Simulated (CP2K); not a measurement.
Consider 1,3-cyclohexadiene at its PBE geometry (Å).

```xyz
14

C    -1.0556   -0.5744    0.5320
C     0.2547   -1.3233    0.5208
C     1.3965   -0.6897    0.1826
C     1.3780    0.7205   -0.2059
C     0.2172    1.3288   -0.5246
C    -1.0759    0.5507   -0.5144
H    -1.2058   -0.1476    1.5438
H    -1.8994   -1.2599    0.3682
H     0.2735   -2.3623    0.8533
H     2.3525   -1.2139    0.2197
H     2.3213    1.2660   -0.2586
H     0.2066    2.3688   -0.8548
H    -1.9327    1.2170   -0.3390
H    -1.2309    0.1193   -1.5231
```

Method: CP2K XAS_TDP, all-electron GAPW, PBEh(45%), aug-cc-pVDZ, TDA, no relativity.

Predict the bright core excitations at the C K edge.

Leading lines: C1 283.93 eV, C2 280.75 eV and C3 281.04 eV. The leading line of an atom is its first one with 35 % of the strongest within 2.5 eV of its lowest line over the strength cut. 

The first six lines of each atom with a strength over 0.0015:

| atom | energy (eV) | states | strength, one atom |
| --- | --- | --- | --- |
| C1 (bonded to 2 C and 2 H), 2 alike | 283.93 | 1 | 0.0094 |
|  | 284.53 | 1 | 0.0202 |
|  | 285.46 | 1 | 0.0018 |
|  | 286.16 | 1 | 0.0019 |
|  | 286.49 | 1 | 0.0112 |
|  | 286.79 | 1 | 0.0027 |
| C2 (bonded to 2 C and H), 2 alike | 280.75 | 1 | 0.0500 |
|  | 284.08 | 1 | 0.0095 |
|  | 284.94 | 1 | 0.0021 |
|  | 285.97 | 1 | 0.0034 |
|  | 286.43 | 1 | 0.0034 |
|  | 286.58 | 1 | 0.0016 |
| C3 (bonded to 2 C and H), 2 alike | 281.04 | 1 | 0.0404 |
|  | 284.00 | 1 | 0.0095 |
|  | 284.38 | 1 | 0.0146 |
|  | 284.99 | 1 | 0.0048 |
|  | 285.68 | 1 | 0.0016 |
|  | 286.50 | 1 | 0.0032 |

Lines are vertical, at one geometry, with no vibrational structure. Without a correction of the core level, line positions, and the gaps between valence and Rydberg lines, follow the share of exact exchange. At this level such K lines come out 3 to 6 eV under measured ones. These values hold no scalar relativity, about 0.1 eV for C 1s. Rydberg lines, and the discretised continuum above threshold, depend on the basis and the box.

Cost of the run (CP2K, core-level spectrum, PBEh(45%), all-electron, C6H8, 14 atoms, basis aug-cc-pVDZ): 1.7 min of wall time on 2 threads of Arm Neoverse V1, shared host.

[Banner, clock and machine lines of the logs are left out without a mark of their own.]

[Logs are printed without paths, hosts, clocks, repeated set-up lines and the standing remarks that a program may print on its own settings, such as how far it seeks lower states.]

[Hosts, paths, dates, database ids (printed as entryN), source tags and the programs' standing remarks are cut or masked in the printed files.]
